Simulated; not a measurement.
## Changed inputs in constrained RPA: MnBr2 (1T sheet)

Wanted: the sensitivity and cost of U and J for MnBr2 (1T sheet).

Method: constrained RPA on LDA, plane waves, PAW.

**1. Set-up**

The cell holds 3 atoms: 1 Mn and 2 Br. Its edges and angles: a = 3.477 Å, b = 3.477 Å, c = 30.018 Å, α = 90.0°, β = 90.0°, γ = 120.0°. Vacuum lies along c.

The structure was relaxed with LDA. The structure was generated from a model, not taken from a measurement. The runs that relaxed it are not among those shown. The program's search for lower electronic states was switched off, so nothing shows that the state found is the lowest. The default PAW set here is soft_2. Its files were made with PBE. The Coulomb interaction is cut off across the vacuum.

**2. Base: Mn t2g, bands v3 to v1, 6×6×1 mesh, medium accuracy**

Constrained RPA screens the interaction with every transition except those inside the target bands, which a later many-body model would treat itself.

The input, input.yaml:

```yaml
crystal:
  lattice:
    - [0.0, 2.458296, 2.458296]
    - [2.458296, -2.458296, 0.0]
    - [17.33064614, 17.33064614, -17.33064614]
  atoms:
    - { symbol: Mn, position: [0.0, 0.0, 0.3182933598] }
    - { symbol: Br, position: [0.3333333333, 0.6666666667, 0.3625912518] }
    - { symbol: Br, position: [0.6666666667, 0.3333333333, 0.2739954678] }
  periodic: [true, true, false]
kpoints:
  mp_grid: { grid: [12, 12, 1] }
hamiltonian:
  xc: lda
scf:
  occupations: { method: gaussian, width: 0.08 }
  n_extra_bands: 19
  max_iter: 150
  lower_state_search: "off"
output:
  crpa:
    kmesh: [6, 6, 1]
    target_bands: [v3, v1]
    projections: [{ species: Mn, l: d, shell: 3, orbitals: [dxz, dyz, dxy] }]
  local_orbitals:
    kmesh: [12, 12, 1]
    orbitals: [{ species: Mn, l: d, shell: 3, orbitals: [dxz, dyz, dxy] }]
    window: { bands: [v3, v1] }
    seedname: lo
```

The run is started by

```sh
$ dft run input.yaml --threads 4 --pin off --max-ram 14745MiB --backend cpu --events-out ev --progress --plain --runs-dir out
```

Numbers of over 12 decimals in the logs are rounded to 6 here.

The log of the run:

```text
scf.n_extra_bands = 19 over 15 filled bands (N_el = 29.0): the run solves 34 bands
Engine: dft, aarch64-unknown-linux-gnu
Pseudopotentials: kind: paw
Pseudopotential: Mn, paw, valence charge 15, recommended cutoff 420 eV (normal), Mn.paw
Pseudopotential: Br, paw, valence charge 7, recommended cutoff 420 eV (normal), Br.paw
Functional definition: SPW92
  exchange = slater_x
  correlation = pw_c
Crystal: 3 atoms, lattice volume = 314.199 Å³
Basis set: ecut = 420 eV, 6131 PW (Γ)
Bands: 34, of which v1, the nominal top of the filled ones, is band 15 counted from 1 (14 counted from 0)
Symmetry: 12 space group operations
Space group: P-3m1 (ITA 164), of the structure as read, at distance tolerance 6.8e-5 Å
k-points: 19 of 144
Non-local potential: Mn, projectors of the file, l = 0: 3, l = 1: 2, l = 2: 3, l = 3: 1
Non-local potential: Br, projectors of the file, l = 0: 2, l = 1: 2, l = 2: 2
PAW form: soft (Blöchl's): semilocal exchange-correlation on the pseudo side does not see the compensation charge
PAW frozen core: Mn, regenerated for the run's functional, and the local potential with it (the file was generated under x = pbe(κ = 0.804, μ = 0.219515), c = pbe(β = 0.066725))
PAW frozen core: Br, regenerated for the run's functional, and the local potential with it (the file was generated under x = pbe(κ = 0.804, μ = 0.219515), c = pbe(β = 0.066725))
PAW one-centre angular grid: Mn, 590 points (default); XC on 64 Gauss nodes
PAW one-centre angular grid: Br, 110 points (default); XC on 64 Gauss nodes
Initial density: superposition of atomic densities (neutral atoms: chi_scale 0, normalization atom), corrected by the library's trained network
Initial wavefunctions: pseudopotential atomic-orbital guess
Functional: x = slater, c = lda
SCF iter   1: F=—  HF=-9229.294219 eV  |F-HF|=—  |Δ(HF+E_count)|=         —  Δρ=1.08e-2  dr2=9.28e-2  ethr=1.77e-3  ⟨swp⟩=11.9  Hψ=5396  notcnv=0  defer=143
preconditioner: auto → LDOS  [metal: Δε(μ)=0.035 eV  Ē_g=13.481 eV  σ=0.080 eV  W_gap=0.24  n_scr=16 (ndim 8)  ℏωp=9.6 eV  f_vac=0.780  D(μ)=9.44/eV (n_scr^D=76)  β→1.0]
SCF iter   2: F=—  HF=-9229.430294 eV  |F-HF|=—  |Δ(HF+E_count)|=   1.36e-1  Δρ=2.74e-2  dr2=6.58e-1  ethr=3.20e-4  ⟨swp⟩=2.5  Hψ=1210  notcnv=0  defer=259  recentre
SCF iter   3: F=—  HF=-9229.271758 eV  |F-HF|=—  |Δ(HF+E_count)|=   1.59e-1  Δρ=3.80e-3  dr2=1.18e-2  ethr=3.20e-4  ⟨swp⟩=2.8  Hψ=811  notcnv=0  defer=259
SCF iter   4: F=—  HF=-9229.268637 eV  |F-HF|=—  |Δ(HF+E_count)|=   3.12e-3  Δρ=7.10e-4  dr2=1.29e-3  ethr=4.08e-5  ⟨swp⟩=3.2  Hψ=1011  notcnv=0  defer=257
SCF iter   5: F=—  HF=-9229.268525 eV  |F-HF|=—  |Δ(HF+E_count)|=   1.12e-4  Δρ=3.81e-4  dr2=3.96e-4  ethr=4.43e-6  ⟨swp⟩=2.6  Hψ=647  notcnv=0  defer=257
SCF iter   6: F=—  HF=-9229.268512 eV  |F-HF|=—  |Δ(HF+E_count)|=   1.31e-5  Δρ=2.05e-4  dr2=1.67e-4  ethr=1.36e-6  ⟨swp⟩=1.5  Hψ=436  notcnv=0  defer=257
SCF iter   7: F=—  HF=-9229.268531 eV  |F-HF|=—  |Δ(HF+E_count)|=   1.93e-5  Δρ=1.71e-4  dr2=3.05e-5  ethr=5.75e-7  ⟨swp⟩=2.7  Hψ=556  notcnv=0  defer=257
SCF iter   8: F=—  HF=-9229.268531 eV  |F-HF|=—  |Δ(HF+E_count)|=   4.99e-7  Δρ=2.30e-5  dr2=9.96e-7  ethr=1.05e-7  ⟨swp⟩=1.7  Hψ=626  notcnv=0  defer=255
SCF iter   9: F=-9229.268532 eV  HF=-9229.268532 eV  |F-HF|=2.10e-9  |Δ(HF+E_count)|=   6.64e-7  Δρ=8.05e-6  dr2=7.67e-8  ethr=3.45e-10  ⟨swp⟩=19.1  Hψ=5903  notcnv=0
SCF 1 converged in 9 iterations: F = -9229.268532 eV  dr2 = 7.67e-8
[...]
NSCF: frozen V_eff on 22 k-points
NSCF: frozen V_eff on 7 k-points
[...]
cRPA screening: q 1/36
cRPA screening: q 2/36
cRPA screening: q 8/36 (q-point 3)
cRPA screening: q 14/36 (q-point 4)
cRPA screening: q 17/36 (q-point 8)
cRPA screening: q 23/36 (q-point 9)
cRPA screening: q 35/36 (q-point 15)
SCF converged after 9 iterations
Free energy (F): -9229.268532 eV
Harris-Foulkes:  -9229.268532 eV  (|F-HF|=2.10e-9)
Internal energy: -9229.224227 eV  (E = F + TS)
E sigma→0 (E₀):  -9229.246379 eV
Entropy (-TS):   -0.044305 eV (-14.768 meV/atom)
Fermi energy:    -4.382332 eV
--- Per-component energies (eV) ---
  E_band       = -696.923822
  E_kinetic    = 580.946808
  E_local      = -48557.509652  (includes V_loc(G=0)·N_el)
  E_nonlocal   = 392.737912
  E_hartree    = 23785.686582
  E_xc         = -636.860718
  E_vxc        = -357.021688  (∫ρ·V_xc dr)
  E_paw        = -5566.427310  (= ΣΔE_a)
  E_vpaw       = -327.461630  (= ΣTr[D̂ρ^β])
  E_aug_tail   = -0.000013  (compensation charges beyond the density's cutoff)
  E_ewald      = 20771.405189
  E_core_change = 0.796976  (= ΣΔE_core)
  E_smearing   = -0.044305  (= −TS)
  E_closure    = -0.000000  (closes the sum)
  Σ components = -9229.268532   (vs F -9229.268532, Δ=0.00e0)
--- Band table (eV; the first three rows and the last of 19) ---
  k-point 0: bands = [... 11 lower, -6.9179, -5.1931, -5.1931, -4.7428, -2.8632, -2.8632, -1.1426, -0.4420, ... 15 higher]
  k-point 1: bands = [... 11 lower, -7.1087, -5.1362, -5.0296, -4.6491, -3.1517, -2.9329, -0.9136, -0.3315, ... 15 higher]
  k-point 2: bands = [... 11 lower, -7.5069, -5.1630, -4.7309, -4.4673, -3.5583, -3.0681, -0.4103, -0.0338, ... 15 higher]
  k-point 18: bands = [... 11 lower, -8.7761, -4.9085, -4.3724, -4.3724, -3.3825, -3.3825, 1.3049, 2.3124, ... 15 higher]
  the weakly bound empty levels are not read free of the cell's end (no_gap_told)
--- cRPA (band scheme, projected local orbitals): target bands 13..15 (1-based), 3 Wannier function(s), 6×6×1 mesh, 30 bands' worth read of 35 solved, ecut_chi 136.0 eV, v(q+G=0) probe_charge, pair densities all_electron ---
  χ-basis size per q: N_G = 1113..1152
  window electrons = 5.0000, filled by tetrahedron_uncorrected; constrained ε̄⁻¹(q = 0, 0) head = 0.543336; min gauge Gram eig = 0.7913
  Kanamori averages over each shell's own Wannier functions (sites counted from 0, functions from 1):
    Site 0, 3D, 3 of 5 d orbitals (Wannier functions 1, 2, 3; wannier90's mr 2, 3, 5):
      screened: U = 2.7106 eV, U' = 1.8788 eV, J = 0.3913 eV
      screened, to within: U = 3.8e-3 eV, U' = 3.8e-3 eV, J = 7.0e-4 eV
      bare: V = 17.0218 eV, V' = 15.7951 eV, J = 0.5934 eV
  Hermiticity witness max|P − P†| over intra, direct and exchange elements: 1.24e-14 eV (screened), 2.43e-17 eV (bare)
  Reality witness max|Im| over intra, direct and exchange elements: 3.34e-17 eV (screened), 6.55e-17 eV (bare)
```

Wall time 99 s (4 threads of Arm Neoverse V2, shared host); peak memory 1.7 GiB.

Numbers from this step:

| Property | Result |
| --- | --- |
| U | 2.711 eV |
| U prime (inter-orbital) | 1.879 eV |
| J | 0.3913 eV |
| bare V | 17.02 eV |
| bare J | 0.5934 eV |
| stated bound on U | 0.003788 eV |
| U over bare V | 0.1592 |
| electrons in the window | 5.000 |
| head of the constrained inverse dielectric matrix | 0.5433 |
| least eigenvalue of the projection's overlap | 0.7913 |
| target functions | 3 |
| bands in the sums | 30 |
| r.m.s. miss of the model bands | 8.80e-4 eV |
| width of the target bands | 1.146 eV |
| weight of the projected orbitals in the window | 0.9087 |

On the Mn t2g shell, screening brings the on-site interaction from 17.0 eV down to U = 2.71 eV.

**3. Changed: 9×9×1 mesh**

Changes to input.yaml since step 2:

```diff
@@ -21,9 +21,4 @@
   crpa:
-    kmesh: [6, 6, 1]
+    kmesh: [9, 9, 1]
     target_bands: [v3, v1]
     projections: [{ species: Mn, l: d, shell: 3, orbitals: [dxz, dyz, dxy] }]
-  local_orbitals:
-    kmesh: [12, 12, 1]
-    orbitals: [{ species: Mn, l: d, shell: 3, orbitals: [dxz, dyz, dxy] }]
-    window: { bands: [v3, v1] }
-    seedname: lo
```

The log of the run:

```text
[...]
Crystal: 3 atoms, lattice volume = 314.199 Å³
Basis set: ecut = 420 eV, 6131 PW (Γ)
Bands: 34, of which v1, the nominal top of the filled ones, is band 15 counted from 1 (14 counted from 0)
Symmetry: 12 space group operations
[...]
k-points: 19 of 144
[...]
SCF iter   1: F=—  HF=-9229.294219 eV  |F-HF|=—  |Δ(HF+E_count)|=         —  Δρ=1.08e-2  dr2=9.28e-2  ethr=1.77e-3  ⟨swp⟩=11.9  Hψ=5396  notcnv=0  defer=143
[...]
SCF iter   9: F=-9229.268532 eV  HF=-9229.268532 eV  |F-HF|=2.10e-9  |Δ(HF+E_count)|=   6.64e-7  Δρ=8.05e-6  dr2=7.67e-8  ethr=3.45e-10  ⟨swp⟩=19.1  Hψ=5903  notcnv=0
SCF 1 converged in 9 iterations: F = -9229.268532 eV  dr2 = 7.67e-8
[...]
NSCF: frozen V_eff on 12 k-points
[...]
cRPA screening: q 1/81
cRPA screening: q 2/81
cRPA screening: q 8/81 (q-point 3)
cRPA screening: q 14/81 (q-point 4)
cRPA screening: q 20/81 (q-point 5)
[...]
Internal energy: -9229.224227 eV  (E = F + TS)
E sigma→0 (E₀):  -9229.246379 eV
Entropy (-TS):   -0.044305 eV (-14.768 meV/atom)
Fermi energy:    -4.382332 eV
[...]
--- Band table (eV; the first three rows and the last of 19) ---
  k-point 0: bands = [... 11 lower, -6.9179, -5.1931, -5.1931, -4.7428, -2.8632, -2.8632, -1.1426, -0.4420, ... 15 higher]
  k-point 1: bands = [... 11 lower, -7.1087, -5.1362, -5.0296, -4.6491, -3.1517, -2.9329, -0.9136, -0.3315, ... 15 higher]
  k-point 2: bands = [... 11 lower, -7.5069, -5.1630, -4.7309, -4.4673, -3.5583, -3.0681, -0.4103, -0.0338, ... 15 higher]
  k-point 18: bands = [... 11 lower, -8.7761, -4.9085, -4.3724, -4.3724, -3.3825, -3.3825, 1.3049, 2.3124, ... 15 higher]
  the weakly bound empty levels are not read free of the cell's end (no_gap_told)
[...]
χ-basis size per q: N_G = 1113..1147
[...]
Site 0, 3D, 3 of 5 d orbitals (Wannier functions 1, 2, 3; wannier90's mr 2, 3, 5):
      screened: U = 2.6740 eV, U' = 1.8438 eV, J = 0.3904 eV
      screened, to within: U = 3.7e-3 eV, U' = 3.7e-3 eV, J = 7.0e-4 eV
      bare: V = 16.9905 eV, V' = 15.7653 eV, J = 0.5926 eV
[...]
[key lines of the parts left out:]
SCF converged after 9 iterations
Free energy (F): -9229.268532 eV
```

The job ended after 4.9 min (4 threads; peak memory 1.9 GiB).

This step gave:

- U: 2.674 eV
- U prime (inter-orbital): 1.844 eV
- J: 0.3904 eV
- bare V: 16.99 eV
- bare J: 0.5926 eV
- stated bound on U: 0.003622 eV
- U over bare V: 0.1574
- electrons in the window: 5.000
- head of the constrained inverse dielectric matrix: 0.5458
- least eigenvalue of the projection's overlap: 0.7846
- target functions: 3
- bands in the sums: 30
- width of the target bands: 1.146 eV
- weight of the projected orbitals in the window: 0.9087

On the Mn t2g shell, screening brings the on-site interaction from 17.0 eV down to U = 2.67 eV.

**4. Changed: 3×3×1 mesh**

Changes to input.yaml since step 3:

```diff
@@ -21,3 +21,3 @@
   crpa:
-    kmesh: [9, 9, 1]
+    kmesh: [3, 3, 1]
     target_bands: [v3, v1]
```

The log of the run:

```text
[...]
Crystal: 3 atoms, lattice volume = 314.199 Å³
Basis set: ecut = 420 eV, 6131 PW (Γ)
Bands: 34, of which v1, the nominal top of the filled ones, is band 15 counted from 1 (14 counted from 0)
Symmetry: 12 space group operations
[...]
k-points: 19 of 144
[...]
the weakly bound empty levels are not read free of the cell's end (no_gap_told)
[...]
χ-basis size per q: N_G = 1113..1143
[...]
Site 0, 3D, 3 of 5 d orbitals (Wannier functions 1, 2, 3; wannier90's mr 2, 3, 5):
      screened: U = 2.9745 eV, U' = 2.1014 eV, J = 0.4097 eV
      screened, to within: U = 4.5e-3 eV, U' = 4.5e-3 eV, J = 7.9e-4 eV
      bare: V = 17.4522 eV, V' = 16.1996 eV, J = 0.6066 eV
[...]
[key lines of the parts left out:]
SCF converged after 9 iterations
Free energy (F): -9229.268532 eV
Fermi energy:    -4.382332 eV
```

Elapsed: 28 s, on 4 threads; peak memory 1.6 GiB.

This step gave:

- U: 2.975 eV
- U prime (inter-orbital): 2.101 eV
- J: 0.4097 eV
- bare V: 17.45 eV
- bare J: 0.6066 eV
- stated bound on U: 0.004459 eV
- U over bare V: 0.1704
- electrons in the window: 5.000
- head of the constrained inverse dielectric matrix: 0.5245
- least eigenvalue of the projection's overlap: 0.8139
- target functions: 3
- bands in the sums: 30
- width of the target bands: 1.146 eV
- weight of the projected orbitals in the window: 0.9087

On the Mn t2g shell, screening brings the on-site interaction from 17.5 eV down to U = 2.97 eV.

**5. Changed: sums over states on smooth products**

Changes to input.yaml since step 4:

```diff
@@ -21,4 +21,8 @@
   crpa:
-    kmesh: [3, 3, 1]
+    kmesh: [6, 6, 1]
     target_bands: [v3, v1]
     projections: [{ species: Mn, l: d, shell: 3, orbitals: [dxz, dyz, dxy] }]
+    accuracy: sum_over_states
+    pair_densities: pseudo
+    n_empty_bands: 30
+    ecut_chi: 136
```

The log of the run:

```text
[...]
Crystal: 3 atoms, lattice volume = 314.199 Å³
Basis set: ecut = 420 eV, 6131 PW (Γ)
Bands: 34, of which v1, the nominal top of the filled ones, is band 15 counted from 1 (14 counted from 0)
Symmetry: 12 space group operations
[...]
k-points: 19 of 144
[...]
χ-basis size per q: N_G = 1113..1152
[...]
U and J over all bands: no bound (output.crpa.accuracy: sum_over_states); those below are of the sums over the bands read on the sphere of ecut_chi alone
[...]
Site 0, 3D, 3 of 5 d orbitals (Wannier functions 1, 2, 3; wannier90's mr 2, 3, 5):
      screened: U = 2.9820 eV, U' = 1.8868 eV, J = 0.5019 eV
      bare: V = 17.0218 eV, V' = 15.7951 eV, J = 0.5934 eV
[...]
[key lines of the parts left out:]
SCF converged after 9 iterations
Free energy (F): -9229.268532 eV
Fermi energy:    -4.382332 eV
```

Run time: 10 s. Hardware: 4 threads; peak memory 0.63 GiB.

This variant gives U = 2.98 eV against 2.71 eV. It is a finite sum over empty states with no bound on its error and stays out of the table below.

**6. Changed: sums over states**

Changes to input.yaml since step 5:

```diff
@@ -25,3 +25,2 @@
     accuracy: sum_over_states
-    pair_densities: pseudo
     n_empty_bands: 30
```

The log of the run:

```text
[...]
Crystal: 3 atoms, lattice volume = 314.199 Å³
Basis set: ecut = 420 eV, 6131 PW (Γ)
Bands: 34, of which v1, the nominal top of the filled ones, is band 15 counted from 1 (14 counted from 0)
Symmetry: 12 space group operations
[...]
k-points: 19 of 144
[...]
k-point 18: bands = [... 11 lower, -8.7761, -4.9085, -4.3724, -4.3724, -3.3825, -3.3825, 1.3049, 2.3124, ... 15 higher]
  the weakly bound empty levels are not read free of the cell's end (no_gap_told)
[...]
χ-basis size per q: N_G = 1113..1152
[...]
Site 0, 3D, 3 of 5 d orbitals (Wannier functions 1, 2, 3; wannier90's mr 2, 3, 5):
      screened: U = 2.8809 eV, U' = 1.8749 eV, J = 0.4589 eV
      bare: V = 17.0218 eV, V' = 15.7951 eV, J = 0.5934 eV
[...]
[key lines of the parts left out:]
SCF converged after 9 iterations
Free energy (F): -9229.268532 eV
Fermi energy:    -4.382332 eV
```

The job ended after 12 s (4 threads; peak memory 0.71 GiB; 44 s of CPU time).

This variant gives U = 2.88 eV against 2.71 eV. It is a finite sum over empty states with no bound on its error and stays out of the table below.

(Part 1 of 2 ends here.)

[Paths, hosts, dates, memory and timing lines, banners, echoed tables and standing remarks are left out of the program output.]

[Logs are printed without paths, hosts, clocks, repeated set-up lines and the standing remarks that a program may print on its own settings, such as how far it seeks lower states.]

[Runs of the session that timed out or met a known fault of the program may be left out.]

[Hosts, paths, dates, database ids (printed as entryN), source tags and the programs' standing remarks are cut or masked in the printed files.]
